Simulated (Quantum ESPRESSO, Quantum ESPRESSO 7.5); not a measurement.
# 1T-TiS2, 1 layer: cutoff convergence

Which setting serves for 1T-TiS2, 1 layer? The runs below step through one kind of setting.

Method: plane-wave DFT, PBE, GBRV ultrasoft pseudopotentials, in Quantum ESPRESSO 7.5.

**1. Starting point**

The cell holds 3 atoms: 2 S and 1 Ti. Its edges and angles: a = 3.410 Å, b = 3.410 Å, c = 20.114 Å, α = 90.0°, β = 90.0°, γ = 120.0°. It derives from TiS2. Vacuum lies along c.

**2. SCF with pw.x: ecutwfc 60 Ry, ecutrho 300 Ry**

The first run is the reference of the series.

File c0.in:

```
&control
  prefix = 'c0'
  outdir = './out'
  pseudo_dir = './pseudo'
  calculation = 'scf'
  tprnfor = .true.
/
&system
  ibrav = 0
  nat = 3
  ntyp = 2
  ecutwfc = 60
  ecutrho = 300
  occupations = 'smearing'
  smearing = 'fd'
  degauss = 0.004
  assume_isolated = 'esm'
  esm_bc = 'bc1'
/
&electrons
  conv_thr = 1e-07
  mixing_beta = 0.4
  electron_maxstep = 120
  mixing_mode = 'local-TF'
/
ATOMIC_SPECIES
  S   32.0600  s_pbe_v1.4.uspp.F.UPF
  Ti  47.8670  ti_pbe_v1.4.uspp.F.UPF
CELL_PARAMETERS angstrom
  3.41000000000000 0.00000000000000 0.00000000000000
  -1.70500000000000 2.95314662690494 0.00000000000000
  0.00000000000000 0.00000000000000 20.11388289225312
ATOMIC_POSITIONS crystal
  S   0.666666666667 0.333333333333 -0.077406309586
  Ti  0.000000000000 0.000000000000 0.000000000000
  S   0.333333333333 0.666666666667 0.077406309586
K_POINTS automatic
  12 12 1 0 0 0
```

Started as:

```
$ OMP_NUM_THREADS=1 mpirun -n 4 pw.x -nk 4 -in c0.in > c0.out
```

What it wrote:

```text
Program PWSCF v.7.5 starts
[citation notice left out]

     Parallel version (MPI & OpenMP), running on       4 processor cores
     Number of MPI processes:                 4
     Threads/MPI process:                     1

     MPI processes distributed on     1 nodes
[...]
Current dimensions of program PWSCF are:
     Max number of different atomic species (ntypx) = 10
     Max number of k-points (npk) =  40000
     Max angular momentum in pseudopotentials (lmaxx) =  4
     Message from routine setup:
     using ibrav=0 with symmetry is DISCOURAGED, use correct ibrav instead

     K-points division:     npool     =       4
     Subspace diagonalization in iterative solution of the eigenvalue problem:
     a serial algorithm will be used

     G-vector sticks info
     --------------------
     sticks:   dense  smooth     PW     G-vecs:    dense   smooth      PW
     Sum         847     685    199               119987    85687   13679

     Using Slab Decomposition

     bravais-lattice index     =            0
     lattice parameter (alat)  =       6.4440  a.u.
     unit-cell volume          =    1366.8848 (a.u.)^3
     number of atoms/cell      =            3
     number of atomic types    =            2
     number of electrons       =        24.00
     number of Kohn-Sham states=           16
     kinetic-energy cutoff     =      60.0000  Ry
     charge density cutoff     =     300.0000  Ry
     scf convergence threshold =      1.0E-07
     mixing beta               =       0.4000
     number of iterations used =            8  local-TF  mixing
     Exchange-correlation=  SLA  PW   PBX  PBC
                           (   1   4   3   4   0   0   0)

     Effective Screening Medium Method
     =================================
     Boundary Conditions: Vacuum-Slab-Vacuum
     total charge in unit cell        =   0.0000
     grid points for fit at edges     =        4

     celldm(1)=   6.443966  celldm(2)=   0.000000  celldm(3)=   0.000000
     celldm(4)=   0.000000  celldm(5)=   0.000000  celldm(6)=   0.000000

     crystal axes: (cart. coord. in units of alat)
               a(1) = (   1.000000   0.000000   0.000000 )
               a(2) = (  -0.500000   0.866025   0.000000 )
               a(3) = (   0.000000   0.000000   5.898499 )

     reciprocal axes: (cart. coord. in units 2 pi/alat)
               b(1) = (  1.000000  0.577350 -0.000000 )
               b(2) = (  0.000000  1.154701  0.000000 )
               b(3) = (  0.000000 -0.000000  0.169535 )

     PseudoPot. # 1 for S  read from file:
     ./pseudo/s_pbe_v1.4.uspp.F.UPF
     Pseudo is Ultrasoft + core correction, Zval =  6.0
     Generated by new atomic code, or converted to UPF format
     Using radial grid of  907 points,  6 beta functions with:
                l(1) =   0
                l(2) =   0
                l(3) =   1
                l(4) =   1
                l(5) =   2
                l(6) =   2
     Q(r) pseudized with  8 coefficients,  rinner =    1.300   1.300   1.300
                                                       1.300   1.300

     PseudoPot. # 2 for Ti read from file:
     ./pseudo/ti_pbe_v1.4.uspp.F.UPF
     Pseudo is Ultrasoft + core correction, Zval = 12.0
     Generated by new atomic code, or converted to UPF format
     Using radial grid of  851 points,  6 beta functions with:
                l(1) =   0
                l(2) =   0
                l(3) =   1
                l(4) =   1
                l(5) =   2
                l(6) =   2
     Q(r) pseudized with  6 coefficients,  rinner =    1.000   1.000   1.000
                                                       1.000   1.000

     atomic species   valence    mass     pseudopotential
     S                 6.00    32.06000     S ( 1.00)
     Ti               12.00    47.86700     Ti( 1.00)

     12 Sym. Ops., with inversion, found

   Cartesian axes

     site n.     atom                  positions (alat units)
         1        S      tau(   1) = (   0.5000000   0.2886751  -0.4565811  )
         2        Ti     tau(   2) = (   0.0000000   0.0000000   0.0000000  )
         3        S      tau(   3) = (  -0.0000000   0.5773503   0.4565811  )

     number of k points=    19  Fermi-Dirac smearing, width (Ry)=  0.0040
                       cart. coord. in units 2pi/alat
        k(    1) = (   0.0000000   0.0000000   0.0000000), wk =   0.0138889
        k(    2) = (   0.0000000   0.0962250   0.0000000), wk =   0.0833333
        k(    3) = (   0.0000000   0.1924501   0.0000000), wk =   0.0833333
        k(    4) = (   0.0000000   0.2886751   0.0000000), wk =   0.0833333
        k(    5) = (   0.0000000   0.3849002   0.0000000), wk =   0.0833333
        k(    6) = (   0.0000000   0.4811252   0.0000000), wk =   0.0833333
        k(    7) = (   0.0000000  -0.5773503   0.0000000), wk =   0.0416667
        k(    8) = (   0.0833333   0.1443376   0.0000000), wk =   0.0833333
        k(    9) = (   0.0833333   0.2405626   0.0000000), wk =   0.1666667
        k(   10) = (   0.0833333   0.3367877   0.0000000), wk =   0.1666667
[...]
k(   19) = (   0.3333333   0.5773503   0.0000000), wk =   0.0277778

     Dense  grid:   119987 G-vectors     FFT dimensions: (  36,  36, 216)

     Smooth grid:    85687 G-vectors     FFT dimensions: (  32,  32, 192)

     Estimated max dynamical RAM per process >     187.74 MB

     Estimated total dynamical RAM >     663.06 MB

     Check: negative core charge=   -0.000002

     Initial potential from superposition of free atoms

     starting charge      22.9999, renormalised to      24.0000

     negative rho (up, down):  1.686E-03 0.000E+00
     Starting wfcs are   18 randomized atomic wfcs

     total cpu time spent up to now is        1.2 secs

     per-process dynamical memory:    86.8 Mb

     Self-consistent Calculation

     iteration #  1     ecut=    60.00 Ry     beta= 0.40
     Davidson diagonalization with overlap
     ethr =  1.00E-02,  avg # of iterations =  2.0

     Threshold (ethr) on eigenvalues was too large:
     Diagonalizing with lowered threshold

     Davidson diagonalization with overlap
     ethr =  3.11E-04,  avg # of iterations =  8.7

     negative rho (up, down):  1.109E-03 0.000E+00

     total cpu time spent up to now is        5.4 secs

     total energy              =    -167.75036661 Ry
     estimated scf accuracy    <       0.22318391 Ry

     iteration #  2     ecut=    60.00 Ry     beta= 0.40
[...]
negative rho (up, down):  9.380E-04 0.000E+00

[...]
total energy              =    -167.69421904 Ry
     estimated scf accuracy    <       0.15721347 Ry

     iteration #  3     ecut=    60.00 Ry     beta= 0.40
[...]
negative rho (up, down):  9.154E-04 0.000E+00

[...]
total energy              =    -167.68606565 Ry
     estimated scf accuracy    <       0.05853459 Ry

     iteration #  4     ecut=    60.00 Ry     beta= 0.40
[...]
negative rho (up, down):  9.550E-04 0.000E+00

[...]
total energy              =    -167.71383044 Ry
     estimated scf accuracy    <       0.01763592 Ry

     iteration #  5     ecut=    60.00 Ry     beta= 0.40
[...]
negative rho (up, down):  9.659E-04 0.000E+00

[...]
total energy              =    -167.71579413 Ry
     estimated scf accuracy    <       0.00914358 Ry

     iteration #  6     ecut=    60.00 Ry     beta= 0.40
[...]
negative rho (up, down):  9.382E-04 0.000E+00

[...]
total energy              =    -167.71829153 Ry
     estimated scf accuracy    <       0.02024327 Ry

     iteration #  7     ecut=    60.00 Ry     beta= 0.40
[...]
negative rho (up, down):  9.529E-04 0.000E+00

[...]
total energy              =    -167.71880752 Ry
     estimated scf accuracy    <       0.00559597 Ry

     iteration #  8     ecut=    60.00 Ry     beta= 0.40
[...]
negative rho (up, down):  2.191E-03 0.000E+00

[...]
total energy              =    -167.71680864 Ry
     estimated scf accuracy    <       0.00423755 Ry

     iteration #  9     ecut=    60.00 Ry     beta= 0.40
[...]
negative rho (up, down):  1.758E-03 0.000E+00

[...]
total energy              =    -167.72110751 Ry
     estimated scf accuracy    <       0.00826023 Ry

     iteration # 10     ecut=    60.00 Ry     beta= 0.40
[...]
negative rho (up, down):  3.666E-03 0.000E+00

[...]
total energy              =    -167.71589241 Ry
     estimated scf accuracy    <       0.00641528 Ry

     iteration # 11     ecut=    60.00 Ry     beta= 0.40
[...]
negative rho (up, down):  3.198E-03 0.000E+00

[...]
total energy              =    -167.72050079 Ry
     estimated scf accuracy    <       0.00652994 Ry

     iteration # 12     ecut=    60.00 Ry     beta= 0.40
[...]
negative rho (up, down):  3.378E-03 0.000E+00

[...]
total energy              =    -167.71728956 Ry
     estimated scf accuracy    <       0.00489824 Ry

     iteration # 13     ecut=    60.00 Ry     beta= 0.40
[...]
negative rho (up, down):  2.531E-03 0.000E+00

[...]
total energy              =    -167.71821591 Ry
     estimated scf accuracy    <       0.00005425 Ry

     iteration # 14     ecut=    60.00 Ry     beta= 0.40
[...]
negative rho (up, down):  2.121E-03 0.000E+00

[...]
total energy              =    -167.71837660 Ry
     estimated scf accuracy    <       0.00031230 Ry

     iteration # 15     ecut=    60.00 Ry     beta= 0.40
[...]
negative rho (up, down):  1.481E-03 0.000E+00

[...]
total energy              =    -167.71835140 Ry
     estimated scf accuracy    <       0.00008739 Ry

     iteration # 16     ecut=    60.00 Ry     beta= 0.40
[...]
negative rho (up, down):  1.417E-03 0.000E+00

[...]
total energy              =    -167.71833855 Ry
     estimated scf accuracy    <       0.00000416 Ry

     iteration # 17     ecut=    60.00 Ry     beta= 0.40
[...]
negative rho (up, down):  1.402E-03 0.000E+00

[...]
total energy              =    -167.71833971 Ry
     estimated scf accuracy    <       0.00000235 Ry

     iteration # 18     ecut=    60.00 Ry     beta= 0.40
[...]
negative rho (up, down):  1.405E-03 0.000E+00

[...]
total energy              =    -167.71833854 Ry
     estimated scf accuracy    <       0.00000037 Ry

     iteration # 19     ecut=    60.00 Ry     beta= 0.40
[...]
negative rho (up, down):  1.406E-03 0.000E+00

[...]
End of self-consistent calculation

          k = 0.0000 0.0000 0.0000 ( 10611 PWs)   bands (ev):

   -63.6103 -39.7913 -39.7736 -39.7736 -19.0153 -18.1401 -10.2494  -7.9718
    -7.9718  -7.4410  -5.6409  -5.6409  -5.2779  -5.2777  -5.0518  -2.6808

          k = 0.0000 0.0962 0.0000 ( 10645 PWs)   bands (ev):

   -63.6096 -39.7898 -39.7814 -39.7754 -18.9399 -18.1045 -10.1571  -8.3129
    -7.9531  -7.1872  -6.3251  -6.0029  -5.2101  -4.9442  -4.8130  -2.9225

          k = 0.0000 0.1925 0.0000 ( 10676 PWs)   bands (ev):

   -63.6075 -39.8025 -39.7857 -39.7803 -18.7244 -18.0045  -9.8961  -8.8149
    -7.9187  -7.4265  -6.9811  -6.4371  -5.3261  -4.5959  -4.5212  -3.2588

          k = 0.0000 0.2887 0.0000 ( 10710 PWs)   bands (ev):

   -63.6048 -39.8312 -39.7870 -39.7802 -18.4038 -17.8598  -9.5507  -9.2558
    -8.5154  -7.9257  -7.1044  -6.7371  -5.5314  -4.4112  -4.3096  -3.2042

          k = 0.0000 0.3849 0.0000 ( 10710 PWs)   bands (ev):

   -63.6020 -39.8597 -39.7937 -39.7746 -18.0459 -17.7013  -9.8482  -9.4482
    -8.9070  -8.0068  -7.4533  -6.8681  -5.7262  -4.3475  -4.1287  -2.8118

          k = 0.0000 0.4811 0.0000 ( 10754 PWs)   bands (ev):

   -63.6000 -39.8805 -39.7986 -39.7705 -17.7633 -17.5620 -10.4532  -9.6648
    -8.6587  -8.1043  -7.7253  -6.8973  -5.8566  -4.3254  -3.9816  -2.6810

[...]
the Fermi energy is    -5.9177 ev

!    total energy              =    -167.71833674 Ry
     estimated scf accuracy    <       0.00000007 Ry
     smearing contrib. (-TS)   =      -0.00052013 Ry
     internal energy E=F+TS    =    -167.71781661 Ry

     The total energy is F=E-TS. E is the sum of the following terms:
     one-electron contribution =     477.71868997 Ry
     hartree contribution      =    -242.85589410 Ry
     xc contribution           =     -34.74510311 Ry
     ewald contribution        =    -367.83550937 Ry

     convergence has been achieved in  19 iterations

     negative rho (up, down):  1.406E-03 0.000E+00

     Forces acting on atoms (cartesian axes, Ry/au):

     atom    1 type  1   force =     0.00000000   -0.00000000    0.05728615
     atom    2 type  2   force =     0.00000000   -0.00000000    0.00000000
     atom    3 type  1   force =    -0.00000000   -0.00000000   -0.05728615

     Total force =     0.081015     Total SCF correction =     0.000678

[...]
=------------------------------------------------------------------------------=
   JOB DONE.
=------------------------------------------------------------------------------=
[...]
```

Run time: 48 s. Hardware: 4 MPI ranks of Arm Neoverse V2, shared host; peak memory 0.68 GiB; 3.2 min of CPU time.

This step gave:

```
free energy                                                    : -2281.9242 eV
energy at zero smearing                                        : -2281.9207 eV
Fermi energy                                                   : -5.918 eV
valence top, on the run's zero                                 : -5.641 eV
conduction bottom, on the run's zero                           : -5.906 eV
vacuum line at the lower end of the cell, over the Fermi level : 5.918 eV
vacuum line at the upper end of the cell, over the Fermi level : 5.918 eV
```

Electrostatic potential energy of an electron; zero at the Fermi level. The potential energy, planar mean by z:

z (Å), potential energy, planar mean (eV) and a bar from the least value:
```
    -10.0        5.9 ##############################
     -9.5        5.9 ##############################
     -9.0        5.9 ##############################
     -8.5        5.9 ##############################
     -8.0        5.9 ##############################
     -7.5        5.9 ##############################
     -7.0        5.9 ##############################
     -6.5        5.9 ##############################
     -6.0        5.9 ##############################
     -5.5        5.9 ##############################
     -5.0        5.9 ##############################
     -4.5        5.9 ##############################
     -4.0        5.9 ##############################
     -3.5        5.8 ##############################
     -3.0        5.5 #############################
     -2.5        3.7 ###########################
     -2.0       -4.1 ###############
     -1.5      -10.7 #####
     -1.0       -4.8 ##############
     -0.5       -7.4 ##########
      0.0      -14.3 
      0.5       -7.4 ##########
      1.0       -4.8 ##############
      1.5      -10.7 #####
      2.0       -4.1 ###############
      2.5        3.7 ###########################
      3.0        5.5 #############################
      3.5        5.8 ##############################
      4.0        5.9 ##############################
      4.5        5.9 ##############################
      5.0        5.9 ##############################
      5.5        5.9 ##############################
      6.0        5.9 ##############################
      6.5        5.9 ##############################
      7.0        5.9 ##############################
      7.5        5.9 ##############################
      8.0        5.9 ##############################
      8.5        5.9 ##############################
      9.0        5.9 ##############################
      9.5        5.9 ##############################
```

The program's own clock; routines nest. Time by routine:

| routine | wall time (s) | calls |
| --- | --- | --- |
| PWSCF | 47.4 | 1 |
| electrons | 45.75 | 1 |
| c_bands | 24.02 | 20 |
| cegterg | 20.73 | 100 |
| h_psi | 15.44 | 635 |
| fftw | 12.64 | 12920 |
| vloc_psi | 12.58 | 635 |
| mix_rho | 9.78 | 20 |
| sum_band | 6.36 | 20 |
| ffts | 5.93 | 2254 |
| newd | 3.78 | 20 |
| v_of_rho | 1.9 | 20 |
| calbec | 1.76 | 755 |
| add_vuspsi | 1.42 | 635 |

By band count these two levels touch or overlap: there is no gap, and they are no band edges.

The vacuum levels are read from the outermost 0.7 Å of the cell on either side.

The run needed 19 iterations to bring the estimated error under 1e-07 Ry; the largest force on any atom, held or free, is 1.47 eV/Å.

Inside the slab this potential holds the local part of the pseudopotentials, which can be repulsive at the nuclei; only its value in the vacuum has a meaning of its own.

(Continued in part 2 of 4.)

[Logs are printed without paths, hosts, clocks, repeated set-up lines and the standing remarks that a program may print on its own settings, such as how far it seeks lower states.]

[Hosts, paths, dates, database ids (printed as entryN), source tags and the programs' standing remarks are cut or masked in the printed files.]

[Maps of the electrostatic potential energy from the unnamed code leave out the sawtooth potential of an applied field or a dipole correction, so their vacuum need not be flat; planar profiles and work functions include it.]
